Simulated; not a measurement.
Computed results, one entry a study.

## Lattice dynamics of NbTlSe3 (model cell, started as cubic perovskite with Nb in the octahedra)

It takes space group Pm-3m (No. 221, cubic). Conventional cell: a = 5.037 Å, b = 5.037 Å, c = 5.037 Å, α = 90.00°, β = 90.00°, γ = 90.00°. Nearest to Tl lie 12 Se at 3.56 Å. Nearest to Nb lie 6 Se at 2.52 Å. Se has 2 Nb at 2.52 Å nearest. Farther neighbours and most contacts between anions are not listed.

| Property | Result |
| --- | --- |
| method | DFT PBEsol, scalar-relativistic, plane waves, PAW; PAW set soft_1 |
| program | unnamed code |
| settings of one run | cutoff 420 eV, 8×8×8 k-mesh, 2×2×2 q-mesh, Methfessel-Paxton occupations, smearing width 0.2 eV, PAW set soft 1 |
| cost | 4 runs, 10 min in all on 4 threads of Arm Neoverse V1, shared host (the runs of this entry) |
| notes | The structure was built from a prototype and need not be the compound’s stable phase. The program’s warnings: vibrations at or below zero. With no gap, or one that is small against the smearing, the frequencies hang on the k mesh and the smearing, most of all near Kohn anomalies. Spin-orbit coupling is left out, which can matter for the heavy elements here. The PAW files were made for PBE and serve the other functionals too. The starting cell was built on a prototype and not taken from a measurement, so the phase need not exist. An optical mode within 15 cm⁻¹ of zero is at the mercy of small errors in the force constants, and even its sign is uncertain. These are harmonic frequencies at zero temperature: anharmonic shifts, linewidths and thermal expansion are left out. |
| space group after relaxation (within 0.01 Å) | Pm-3m |
| volume per atom | 25.6 Å³ |
| electronic character | no gap on this mesh |
| highest optical mode at the zone centre (no LO-TO term) | 226 cm⁻¹ |
| lowest optical zone-centre mode | 12.9 cm⁻¹ |
| lowest mode on the q mesh (acoustic modes at Γ apart) | -131 cm⁻¹ |
| highest frequency on the path or at a solved wavevector | 284 cm⁻¹ |
| imaginary modes on the 2×2×2 q mesh | yes |

Modes are clearly imaginary (beyond 10i cm⁻¹) at 3 of the 4 irreducible wavevectors, most at q = (-0.5, -0.5, -0.5) (131.0i cm⁻¹), so this structure is not a minimum of the energy. The optical modes at Γ span 13 to 226 cm⁻¹.

[Hosts, paths, dates, database ids (printed as entryN), source tags and the programs' standing remarks are cut or masked in the printed files.]
